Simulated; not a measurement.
# V_Ga in GaN (F-43m), charge −2

Wanted: the geometry of V_Ga at charge −2 in GaN (F-43m), and the states that it brings. We take a cell of 36 host atoms with 1 Ga taken out.

Calculated with an electronic-structure code; plane-wave PAW DFT, r2SCAN; relaxation and single points of a defect supercell at fixed charge in a uniform background.

### Step 1. The structure

The cell holds 35 atoms: 17 Ga and 18 N. Its edges and angles: a = 6.361 Å, b = 9.542 Å, c = 9.542 Å, α = 60.0°, β = 60.0°, γ = 60.0°. It derives from GaN (space group F-43m). Nearest the centre at fractional (0.500, 0.333, 0.667): N28 at 1.95 Å, N24 at 1.95 Å, N29 at 1.95 Å, N12 at 1.95 Å, Ga9 at 3.18 Å, Ga23 at 3.18 Å, Ga5 at 3.18 Å, Ga11 at 3.18 Å. The cell carries charge −2.

As a file:

```xyz
35
Lattice="0.0000 4.4982 4.4982 6.7473 0.0000 6.7473 6.7473 6.7473 0.0000" Properties=species:S:1:pos:R:3 pbc="T T T"
Ga    0.0000    0.0000    0.0000
N     1.1245    1.1245    1.1245
Ga    2.2491    2.2491    0.0000
N     3.3736    3.3736    1.1245
Ga    4.4982    4.4982    0.0000
N     5.6227    5.6227    1.1245
Ga    2.2491    0.0000    2.2491
N     3.3736    1.1245    3.3736
Ga    4.4982    2.2491    2.2491
N     5.6227    3.3736    3.3736
Ga    6.7473    4.4982    2.2491
N     7.8718    5.6227    3.3736
Ga    4.4982    0.0000    4.4982
N     5.6227    1.1245    5.6227
Ga    6.7473    2.2491    4.4982
N     7.8718    3.3736    5.6227
Ga    8.9964    4.4982    4.4982
N    10.1209    5.6227    5.6227
Ga    0.0000    2.2491    2.2491
N     1.1245    3.3736    3.3736
Ga    2.2491    4.4982    2.2491
N     3.3736    5.6227    3.3736
Ga    4.4982    6.7473    2.2491
N     5.6227    7.8718    3.3736
Ga    2.2491    2.2491    4.4982
N     3.3736    3.3736    5.6227
Ga    4.4982    4.4982    4.4982
N     5.6227    5.6227    5.6227
N     7.8718    7.8718    5.6227
Ga    4.4982    2.2491    6.7473
N     5.6227    3.3736    7.8718
Ga    6.7473    4.4982    6.7473
N     7.8718    5.6227    7.8718
Ga    8.9964    6.7473    6.7473
N    10.1209    7.8718    7.8718
```

Known beforehand: the electronic dielectric constant, 6.00, and the static one, 10.56, computed on the host (DFPT, PBEsol, on the r2SCAN cell), and a cell off the functional's own equilibrium shifts the ionic part.

The cell's shortest repeat is 6.4 Å.

Spin is on, and the cell's moment is fixed at 1 μB.

### Step 2. Relaxation, r2SCAN

Each atom starts 0.05 Å or so off its site in a random direction: a symmetric start keeps its symmetry, and would miss off-centre moves and Jahn–Teller distortions. Forces are taken at one point at (¼, ¼, ¼). The cell holds 2 electrons more than the neutral one, with a uniform background that keeps it neutral on the whole. The electron count is odd, so at least one spin is unpaired; this run locks the moment at 1 μB.

File qm2_M1.relax/input.yaml:

```yaml
crystal:
  lattice:
    - [0.0, 2.24909694, 2.24909694]
    - [2.24909694, 0.0, 2.24909694]
    - [2.24909694, 2.24909694, 0.0]
  atoms:
    - { symbol: Ga, position: [0.0, 0.0, 0.0] }
    - { symbol: "N", position: [0.25, 0.25, 0.25] }
  supercell: [2, 3, 3]
  defects: [{ vacancy: 28 }]
total_charge: -2
basis:
  ecutwfc: 500
  xc_grid: 2
hamiltonian:
  xc: r2scan
  pseudopotentials: { kind: paw, paw: { folder: soft_1 } }
kpoints:
  mp_grid: { grid: [1, 1, 1], shift: [0.25, 0.25, 0.25] }
magnetization:
  spin_polarized: true
  initial_magnetization: 1
  spin_locking: { lock_magnetization: hard }
scf:
  occupations: { method: fixed }
  max_iter: 60
output:
  forces: true
  charged_corrections: { epsilon: 6.0, static_epsilon: 10.56 }
relax:
  f_tol: 0.02
  max_steps: 80
  random_displacement: { amplitude: 0.05, seed: 3140 }
checkpoint:
  write: "../qm2_M1.relax.run"
  compress: false
  write_wavefunctions: true
  write_every: 100000
```

Started as:

```console
> dft run input.yaml --threads 8 --pin off --max-ram 15073MiB --backend cpu --events-out ev --progress --plain --runs-dir out
```

Numbers of over 12 decimals in the logs are rounded to 6 here.

Log:

```text
[... repeated set-up lines and file paths are left out, and long positions are rounded to six places ...]
Warning: This run holds its total moment fixed (magnetization.spin_locking.lock_magnetization: hard) and mixes its density by anderson or broyden (scf.mixing.algorithm, typed or taken by auto). [...]
Engine: dft, aarch64-unknown-linux-gnu
Pseudopotentials: kind: paw
Pseudopotential: Ga, paw, valence charge 13, recommended cutoff 500 eV (meta_gga), soft_1/Ga.paw
Pseudopotential: N, paw, valence charge 5, recommended cutoff 500 eV (meta_gga), soft_1/N.paw
Functional definition: r2SCAN
  parameter k0 = 0.174
  parameter k1 = 0.065
  parameter a1 = 4.9479
  exchange = r2scan_x(k0 = k0, k1 = k1, a1 = a1)
  correlation = r2scan_c
Crystal: 35 atoms, lattice volume = 409.569 Å³
Basis set: ecut = 500 eV, 10411 PW (Γ), exchange–correlation on 96×144×144 points (8 copies of the dense FFT grid, shifted against one another)
Bands: 192, of which v1, the nominal top of the filled ones, is band 157 counted from 1 (156 counted from 0)
Symmetry: 1 space group operations
k-points: 1
Non-local potential: Ga, projectors of the file, l = 0: 2, l = 1: 2, l = 2: 3, l = 3: 1
Non-local potential: N, projectors of the file, l = 0: 2, l = 1: 2, l = 2: 1
PAW form: soft (Blöchl's): semilocal exchange-correlation on the pseudo side does not see the compensation charge
PAW frozen core: Ga, regenerated for the run's functional (the file was generated under x = pbe(κ = 0.804, μ = 0.219515), c = pbe(β = 0.066725))
PAW frozen core: N, regenerated for the run's functional (the file was generated under x = pbe(κ = 0.804, μ = 0.219515), c = pbe(β = 0.066725))
PAW one-centre angular grid: Ga, 590 points (default); XC on 160 Gauss nodes
PAW one-centre angular grid: N, 302 points (default); XC on 160 Gauss nodes
Initial density: superposition of atomic densities (chi_scale 0.1, normalization cell, long waves kept (reshape's long-wave potential 0.22 eV rms))
Starting moments: Σ|m| = 1 μB on 35 of 35 sites
Initial wavefunctions: pseudopotential atomic-orbital guess
Functional: x = r2scan, c = r2scan; τ floored in thin density (d = 2e-4 eV/Å³)
SCF iter   1: F=—  HF=-71360.702792 eV  |F-HF|=—  |Δ(HF+E_count)|=         —  Δρ=5.12e-2 (↑4.88e-2 ↓5.12e-2)  dr2=3.83e1  dr2_τ=1.30e0  dr2_m=3.52e-1  M=1.000 μB ∫|m|=1.065 μB  β_m=1.20  ethr=3.10e-3  ⟨swp⟩=5.0  Hψ=1039  notcnv=0  defer=54
preconditioner: auto → Resta (q_TF=auto, 2.609 Å⁻¹)  ε∞=4.6  [insulator: Δε(μ)=0.106 eV  Ē_g=17.098 eV  n_scr=120 (ndim 8)  ℏωp=32.5 eV  f_vac=0.002  ε∞_Penn≈4.6]
spin=Collinear: Resta preconditioning applied to the charge; magnetization (m = ρ↑ − ρ↓) channel mixes plain (no charge-response kernel on spin).
SCF iter   2: F=—  HF=-71355.936976 eV  |F-HF|=—  |Δ(HF+E_count)|=    4.77e0  Δρ=3.18e-2 (↑3.18e-2 ↓3.14e-2)  dr2=1.35e1  dr2_τ=6.03e-2  dr2_m=7.14e-3  M=1.000 μB ∫|m|=1.214 μB  β_m=1.20  ethr=3.10e-3  ⟨swp⟩=2.0  Hψ=724  notcnv=0  defer=64  κ⁻¹=1.0e0(r=1)
SCF iter   3: F=—  HF=-71355.628664 eV  |F-HF|=—  |Δ(HF+E_count)|=   3.08e-1  Δρ=1.66e-2 (↑1.60e-2 ↓1.66e-2)  dr2=2.34e0  dr2_τ=1.58e-2  dr2_m=5.12e-3  M=1.000 μB ∫|m|=1.268 μB  β_m=1.20  ethr=3.10e-3  ⟨swp⟩=2.0  Hψ=538  notcnv=0  defer=67  κ⁻¹=8.7e-2(r=2)
SCF iter   4: F=—  HF=-71355.930190 eV  |F-HF|=—  |Δ(HF+E_count)|=   3.02e-1  Δρ=9.71e-3 (↑9.71e-3 ↓9.64e-3)  dr2=8.01e-1  dr2_τ=8.00e-3  dr2_m=4.43e-3  M=1.000 μB ∫|m|=1.254 μB  β_m=1.20  ethr=7.48e-4  ⟨swp⟩=2.0  Hψ=431  notcnv=0  defer=64  κ⁻¹=1.2e-2(r=3)
SCF iter   5: F=—  HF=-71356.001250 eV  |F-HF|=—  |Δ(HF+E_count)|=   7.11e-2  Δρ=1.29e-2 (↑2.52e-3 ↓1.29e-2)  dr2=1.38e0  dr2_τ=1.40e-2  dr2_m=1.28e-1  M=1.000 μB ∫|m|=1.302 μB  β_m=1.20  ethr=2.56e-4  ⟨swp⟩=2.0  Hψ=617  notcnv=0  defer=67  κ⁻¹=7.4e-3(r=4)
SCF iter   6: F=—  HF=-71355.990894 eV  |F-HF|=—  |Δ(HF+E_count)|=   1.04e-2  Δρ=7.46e-3 (↑2.40e-3 ↓7.46e-3)  dr2=4.63e-1  dr2_τ=4.62e-3  dr2_m=3.96e-2  M=1.000 μB ∫|m|=1.269 μB  β_m=1.20  ethr=2.56e-4  ⟨swp⟩=1.5  Hψ=329  notcnv=0  defer=62  κ⁻¹=6.1e-4(r=5)
SCF iter   7: F=—  HF=-71355.994210 eV  |F-HF|=—  |Δ(HF+E_count)|=   3.32e-3  Δρ=4.97e-3 (↑1.59e-3 ↓4.97e-3)  dr2=1.77e-1  dr2_τ=2.42e-3  dr2_m=1.94e-2  M=1.000 μB ∫|m|=1.283 μB  β_m=1.20  ethr=1.48e-4  ⟨swp⟩=2.0  Hψ=382  notcnv=0  defer=67  κ⁻¹=4.9e-4(r=6)
SCF iter   8: F=—  HF=-71356.004948 eV  |F-HF|=—  |Δ(HF+E_count)|=   1.07e-2  Δρ=6.32e-3 (↑1.28e-3 ↓6.32e-3)  dr2=2.82e-1  dr2_τ=3.94e-3  dr2_m=3.36e-2  M=1.000 μB ∫|m|=1.289 μB  β_m=1.20  ethr=5.65e-5  ⟨swp⟩=2.0  Hψ=388  notcnv=0  defer=66  κ⁻¹=1.9e-4(r=7)
SCF iter   9: F=—  HF=-71356.015212 eV  |F-HF|=—  |Δ(HF+E_count)|=   1.03e-2  Δρ=1.27e-2 (↑1.08e-3 ↓1.27e-2)  dr2=1.14e0  dr2_τ=1.70e-2  dr2_m=1.47e-1  M=1.000 μB ∫|m|=1.333 μB  β_m=1.20  ethr=5.65e-5  ⟨swp⟩=2.0  Hψ=488  notcnv=0  defer=67  κ⁻¹=1.2e-4(r=8)
SCF iter  10: F=—  HF=-71356.018966 eV  |F-HF|=—  |Δ(HF+E_count)|=   3.75e-3  Δρ=1.51e-2 (↑9.64e-4 ↓1.51e-2)  dr2=1.61e0  dr2_τ=2.46e-2  dr2_m=2.12e-1  M=1.000 μB ∫|m|=1.366 μB  β_m=1.20  ethr=5.65e-5  ⟨swp⟩=2.0  Hψ=498  notcnv=0  defer=67  κ⁻¹=7.6e-5(r=8)
SCF iter  11: F=—  HF=-71356.018991 eV  |F-HF|=—  |Δ(HF+E_count)|=   2.43e-5  Δρ=1.52e-2 (↑9.60e-4 ↓1.52e-2)  dr2=1.63e0  dr2_τ=2.49e-2  dr2_m=2.14e-1  M=1.000 μB ∫|m|=1.367 μB  β_m=1.20  ethr=5.65e-5  ⟨swp⟩=1.0  Hψ=420  notcnv=0  defer=61  κ⁻¹=1.1e-6(r=8)
SCF iter  12: F=—  HF=-71356.013519 eV  |F-HF|=—  |Δ(HF+E_count)|=   5.47e-3  Δρ=1.12e-2 (↑9.35e-4 ↓1.12e-2)  dr2=8.75e-1  dr2_τ=1.35e-2  dr2_m=1.18e-1  M=1.000 μB ∫|m|=1.331 μB  β_m=1.20  ethr=5.65e-5  ⟨swp⟩=2.0  Hψ=340  notcnv=0  defer=60  κ⁻¹=1.1e-6(r=8)
SCF iter  13: F=—  HF=-71356.012178 eV  |F-HF|=—  |Δ(HF+E_count)|=   1.34e-3  Δρ=5.38e-3 (↑6.43e-4 ↓5.38e-3)  dr2=1.99e-1  dr2_τ=3.22e-3  dr2_m=2.76e-2  M=1.000 μB ∫|m|=1.282 μB  β_m=1.20  ethr=5.65e-5  ⟨swp⟩=2.0  Hψ=617  notcnv=0  defer=67  κ⁻¹=2.1e-6(r=8)
SCF iter  14: F=—  HF=-71356.011731 eV  |F-HF|=—  |Δ(HF+E_count)|=   4.47e-4  Δρ=1.42e-3 (↑4.42e-4 ↓1.42e-3)  dr2=1.39e-2  dr2_τ=2.08e-4  dr2_m=1.92e-3  M=1.000 μB ∫|m|=1.253 μB  β_m=1.20  ethr=5.65e-5  ⟨swp⟩=2.0  Hψ=382  notcnv=0  defer=67  κ⁻¹=3.2e-6(r=8)
SCF iter  15: F=—  HF=-71356.012280 eV  |F-HF|=—  |Δ(HF+E_count)|=   5.49e-4  Δρ=6.23e-4 (↑3.26e-4 ↓6.23e-4)  dr2=2.82e-3  dr2_τ=4.08e-5  dr2_m=3.48e-4  M=1.000 μB ∫|m|=1.249 μB  β_m=1.20  ethr=4.45e-6  ⟨swp⟩=2.0  Hψ=481  notcnv=0  defer=67  κ⁻¹=3.5e-6(r=8)
SCF iter  16: F=—  HF=-71356.012608 eV  |F-HF|=—  |Δ(HF+E_count)|=   3.27e-4  Δρ=3.36e-4 (↑2.13e-4 ↓3.36e-4)  dr2=8.69e-4  dr2_τ=1.23e-5  dr2_m=1.06e-4  M=1.000 μB ∫|m|=1.248 μB  β_m=1.20  ethr=9.00e-7  ⟨swp⟩=2.0  Hψ=508  notcnv=0  defer=65  κ⁻¹=4.1e-6(r=8)
[...]
SCF iter   1: F=—  HF=-71357.515719 eV  |F-HF|=—  |Δ(HF+E_count)|=         —  Δρ=1.39e-6 (↑1.35e-6 ↓1.39e-6)  dr2=1.74e-8  dr2_τ=1.54e-10  dr2_m=2.06e-10  M=1.000 μB ∫|m|=1.209 μB  β_m=1.20  ethr=5.57e-12  ⟨swp⟩=1.0  Hψ=1068  notcnv=0
SCF iter   2: F=-71357.515719 eV  HF=-71357.515719 eV  |F-HF|=2.27e-8  |Δ(HF+E_count)|=   2.19e-8  Δρ=1.17e-6 (↑1.05e-6 ↓1.17e-6)  dr2=1.22e-8  dr2_τ=8.85e-11  dr2_m=1.10e-10  M=1.000 μB ∫|m|=1.209 μB  ethr=5.57e-12  ⟨swp⟩=2.5  Hψ=706  notcnv=0
SCF 6 converged in 2 iterations: F = -71357.515719 eV  dr2 = 1.22e-8
NSCF: frozen V_eff on 1 k-points
the band table was solved once a step of the walk had ended and its energy, with any forces and stress, was formed, with the checks that follow a solve (1218 applications of the Hamiltonian). They found nothing against the state; [...]
SCF converged after 2 iterations
Stability not checked: this state was not tested for a lower state beside it, because the mixer in use, unlike msr1, does not test its closes by its own steps (another_mixer; see scf.mixing.algorithm and scf.lower_state_search)
Magnetization: 1.0000 μB (157.0000 up, 156.0000 down)
Absolute magnetization: 1.2106 μB (∫|ρ↑−ρ↓|, with the PAW one-centre terms)
Spin contamination: 0.0138 ħ² per cell (⟨S²⟩ above its minimum at these occupations)
Per-site moments (μB) at R_I (Å): [(2.0635426116309364e-5, 0.799576), (-0.000185297, 0.801995), (-7.321442715428656e-5, 0.801995), [... 32 left out ...]
Free energy (F): -71357.515719 eV
Harris-Foulkes:  -71357.515719 eV  (|F-HF|=2.27e-8)
Internal energy: -71357.515719 eV  (E = F + TS)
E sigma→0 (E₀):  -71357.515719 eV
Fermi energy:    9.719107 (↑ 9.703212, ↓ 9.719107) eV
--- Per-component energies (eV) ---
  E_band       = -441.918566
  E_kinetic    = 4242.818207
  E_local      = -25821.148683  (includes V_loc(G=0)·N_el)
  E_nonlocal   = -863.319477
  E_hartree    = 16030.046402
  E_xc         = -2045.920208
  E_vxc        = -2489.329917  (∫ρ·V_xc dr)
  E_paw        = -36535.291972  (= ΣΔE_a)
  E_vpaw       = -7707.857684  (= ΣTr[D̂ρ^β])
  E_aug_tail   = 0.000378  (compensation charges beyond the density's cutoff)
  E_vtau       = 136.824752  (kinetic-family band-sum trace: ∫τ·v_τ [+ j·A + Jᵃ·Aᵃ] dr)
  E_ewald      = -26353.066089
  E_core_change = -11.634277  (= ΣΔE_core)
  E_smearing   = -0.000000  (= −TS)
  E_closure    = 0.000000  (closes the sum)
  E_deformation_potential = -34.699365  (in the stress; not in F)
  Σ components = -71357.515719   (vs F -71357.515719, Δ=0.00e0)
--- Forces (eV/Å), atoms counted from 1 ---
  atom   1  Ga    -0.00389956     0.00329571     0.00204630
  atom   2  N      0.00118744    -0.00170473     0.00182740
  atom   3  Ga     0.00318628     0.00034241    -0.00692231
  atom   4  N      0.00124532    -0.00093005    -0.00571858
  atom   5  Ga    -0.00917372     0.00329116     0.00251127
  atom   6  N      0.00185457    -0.00439449     0.00061257
  atom   7  Ga    -0.01794014    -0.00546091     0.00085803
  atom   8  N     -0.00260312    -0.00358980     0.00782915
  atom   9  Ga     0.00170695     0.00128237    -0.00088627
  atom  10  N     -0.00296942    -0.00839375     0.00041685
  atom  11  Ga     0.00186183     0.00992557     0.00550559
  atom  12  N      0.00522754    -0.00045991    -0.00380390
  atom  13  Ga    -0.00200159    -0.00005900    -0.00406600
  atom  14  N      0.01088684    -0.00418697     0.00169176
  atom  15  Ga    -0.00183885     0.00807132    -0.00365354
  atom  16  N      0.00102799    -0.00211229     0.00645230
  atom  17  Ga    -0.00930357     0.00079943    -0.00712105
  atom  18  N      0.00065226     0.00051152     0.00573721
  atom  19  Ga    -0.01054129    -0.00630527    -0.00684178
  atom  20  N      0.00914775    -0.00078570     0.00566020
  atom  21  Ga     0.00904016     0.00231538     0.00436174
  atom  22  N     -0.00642899    -0.00043530    -0.00203546
  atom  23  Ga    -0.00173170     0.00360797    -0.00540728
  atom  24  N      0.01841396    -0.00796190     0.00380655
  atom  25  Ga    -0.00371454     0.00819661    -0.01417775
  atom  26  N     -0.00029986    -0.01175336     0.00478495
  atom  27  Ga     0.00546490     0.01299820     0.00076613
  atom  28  N      0.00700660    -0.00687854     0.00715693
  atom  29  N      0.00007044     0.00100460     0.00360113
  atom  30  Ga    -0.00575567     0.01044859    -0.00698691
  atom  31  N     -0.00690101    -0.00506323     0.00837909
  atom  32  Ga    -0.00204058     0.00848841    -0.01939394
  atom  33  N      0.00532519     0.00358794    -0.00110709
  atom  34  Ga     0.00934536    -0.01159144     0.00555943
  atom  35  N     -0.00428019    -0.00187274     0.00303922
  max |Σ_I F_I| component: 5.77e-3 eV/Å
--- Charged-cell corrections in eV (Makov–Payne, q = -2.000 e, ε = 10.560) ---
  F (periodic)     = -71357.515719  (uncorrected; the corrections below are reported, never added to it)
  E_corr1          = +1.029840  (monopole, q²α_M/2εL)
  F Makov-Payne    = -71356.485878  (F + E_corr1; no measured alignment; for a localised charge, not one spread in a band: unchecked)
  no potential alignment in this run, which stands beside a crystal: run the host's input off dft write-host-input, and read the two finished runs by dft place-levels (neither reads a slab, a wire or a sheet, whose cell leaves a vacuum)
--- Band table (eV) ---
  k-point 0 ↑: bands = ["-7.9127", "-7.3246", "-7.2893", "-7.2787", [... 184 left out ...] "18.0117", "18.0594", "18.2242", "19.0954"]
  k-point 0 ↓: bands = ["-7.8857", "-7.3153", "-7.2886", "-7.2701", [... 184 left out ...] "18.0356", "18.1258", "18.2496", "19.1356"]
--- Relaxed structure (5 steps of the walk, 5 accepted, 0 SCFs on fresh bases) ---
  F+E_penalty+E_count = -71357.51571868 eV   max|allowed force component| = 1.922e-2 eV/Å
  atoms:
    - { symbol: Ga, position: [0.002279, -0.000336, -0.001491] }
    - { symbol: N, position: [0.126295, 0.082223, 0.084213] }
    - { symbol: Ga, position: [0.001088, -0.000568, 0.333758] }
    - { symbol: N, position: [0.127805, 0.082127, 0.416521] }
    - { symbol: Ga, position: [-0.008595, 0.001227, 0.668643] }
    - { symbol: N, position: [0.127856, 0.080155, 0.749731] }
    - { symbol: Ga, position: [-0.000162, 0.333159, -0.000193] }
    - { symbol: N, position: [0.131328, 0.414754, 0.080938] }
    - { symbol: Ga, position: [-0.008899, 0.334222, 0.335843] }
    - { symbol: N, position: [0.127645, 0.415336, 0.414720] }
    - { symbol: Ga, position: [0.004762, 0.328618, 0.663116] }
    - { symbol: N, position: [0.084048, 0.423410, 0.757914] }
    - { symbol: Ga, position: [0.000568, 0.664865, -0.000780] }
    - { symbol: N, position: [0.127372, 0.748803, 0.083161] }
    - { symbol: Ga, position: [0.002272, 0.664175, 0.333945] }
    - { symbol: N, position: [0.126231, 0.749821, 0.416582] }
    - { symbol: Ga, position: [-4.964189843903455e-5, 0.665280, 0.667456] }
    - { symbol: N, position: [0.131532, 0.746228, 0.749174] }
    - { symbol: Ga, position: [0.505290, 0.002415, -0.006892] }
    - { symbol: N, position: [0.627222, 0.081998, 0.084656] }
    - { symbol: Ga, position: [0.501290, -0.000304, 0.334114] }
    - { symbol: N, position: [0.626165, 0.082988, 0.417263] }
    - { symbol: Ga, position: [0.504275, 0.003937, 0.668907] }
    - { symbol: N, position: [0.634241, 0.068885, 0.755736] }
    - { symbol: Ga, position: [0.504753, 0.333135, -0.001891] }
    - { symbol: N, position: [0.623260, 0.414688, 0.088008] }
    - { symbol: Ga, position: [0.504035, 0.334698, 0.338306] }
    - { symbol: N, position: [0.633727, 0.421197, 0.403918] }
    - { symbol: N, position: [0.643094, 0.422500, 0.757123] }
    - { symbol: Ga, position: [0.506127, 0.664801, -0.001099] }
    - { symbol: N, position: [0.625139, 0.750467, 0.084907] }
    - { symbol: Ga, position: [0.505307, 0.658735, 0.336623] }
    - { symbol: N, position: [0.627208, 0.750254, 0.416324] }
    - { symbol: Ga, position: [0.504973, 0.663454, 0.667387] }
    - { symbol: N, position: [0.623274, 0.753499, 0.748972] }
```

Run time: 1.7 min. Hardware: 8 threads of Arm Neoverse N1, shared host; peak memory 1.7 GiB.

The steps of the relaxation:

| step | energy less that of the first step (eV) | largest force component (eV/Å) |
| --- | --- | --- |
| 1 | 0.0000 | 2.0670 |
| 2 | -1.1755 | 0.9721 |
| 3 | -1.4845 | 0.2796 |
| 4 | -1.5010 | 0.0699 |
| 5 | -1.5030 | 0.0192 |

The atoms that moved most (Å, from the sites as typed, ahead of the random displacement, the mean shift of all atoms taken out):

```
atom      dx      dy      dz  length
 N12   0.102  -0.140  -0.141   0.223
 N29   0.090   0.120   0.119   0.192
 N24  -0.056   0.071  -0.058   0.107
 N28  -0.053  -0.056   0.068   0.103
Ga23   0.044   0.025   0.044   0.067
Ga27   0.045   0.043   0.026   0.067
Ga19  -0.028  -0.032   0.038   0.057
Ga32  -0.029   0.037  -0.031   0.056
```

Final coordinates:

```xyz
35
Lattice="0.0000 4.4982 4.4982 6.7473 0.0000 6.7473 6.7473 6.7473 0.0000" Properties=species:S:1:pos:R:3 pbc="T T T"
Ga   -0.0123    0.0002    0.0080
N     1.1230    1.1363    1.1229
Ga    2.2481    2.2569    0.0011
N     3.3645    3.3853    1.1290
Ga    4.5198    4.4729   -0.0304
N     5.5995    5.6338    1.1160
Ga    2.2466   -0.0020    2.2472
N     3.3446    1.1369    3.3892
Ga    4.5211    2.2260    2.2151
N     5.6006    3.3724    3.3766
Ga    6.6915    4.4957    2.2387
N     7.9707    5.4919    3.2349
Ga    4.4808   -0.0027    4.4886
N     5.6135    1.1341    5.6253
Ga    6.7346    2.2634    4.4916
N     7.8701    3.3786    5.6271
Ga    8.9924    4.5033    4.4886
N    10.0899    5.6465    5.6267
Ga   -0.0302    2.2264    2.2892
N     1.1245    3.3926    3.3746
Ga    2.2523    4.5093    2.2528
N     3.3753    5.6320    3.3766
Ga    4.5399    6.7816    2.2949
N     5.5640    7.9521    3.3177
Ga    2.2350    2.2577    4.5182
N     3.3918    3.3974    5.6016
Ga    4.5410    4.5499    4.5256
N     5.5673    5.5760    5.6926
N     7.9593    8.0013    5.7435
Ga    4.4782    2.2692    6.7623
N     5.6365    3.3849    7.8756
Ga    6.7160    4.5443    6.7176
N     7.8712    5.6304    7.8835
Ga    8.9796    6.7745    6.7480
N    10.1376    7.8571    7.8877
```

The largest force component ends at 0.0192 eV/Å, within the tolerance of 0.02 eV/Å. The energy fell by 1.50 eV, counted from the randomly displaced start.

Neighbours of the ideal centre at the end:

| atom | distance (Å) |
| --- | --- |
| N28 | 2.047 |
| N24 | 2.060 |
| N29 | 2.143 |
| N12 | 2.161 |
| Ga27 | 3.114 |
| Ga23 | 3.119 |
| Ga32 | 3.127 |
| Ga19 | 3.136 |
| Ga9 | 3.141 |
| Ga5 | 3.148 |
| Ga34 | 3.169 |
| Ga11 | 3.172 |
| Ga17 | 3.174 |
| Ga25 | 3.177 |
| Ga7 | 3.180 |

(Continued in part 2 of 2.)

[Logs are printed without paths, hosts, clocks, repeated set-up lines and the standing remarks that a program may print on its own settings, such as how far it seeks lower states.]

[Hosts, paths, dates, database ids (printed as entryN), source tags and the programs' standing remarks are cut or masked in the printed files.]

[A defect's name tells the site on which it was built; relaxed atoms can leave that site.]

[For some hosts the program warned that the k-mesh of the response run may be too coarse for force constants and the static dielectric constant; such warnings are not shown here.]
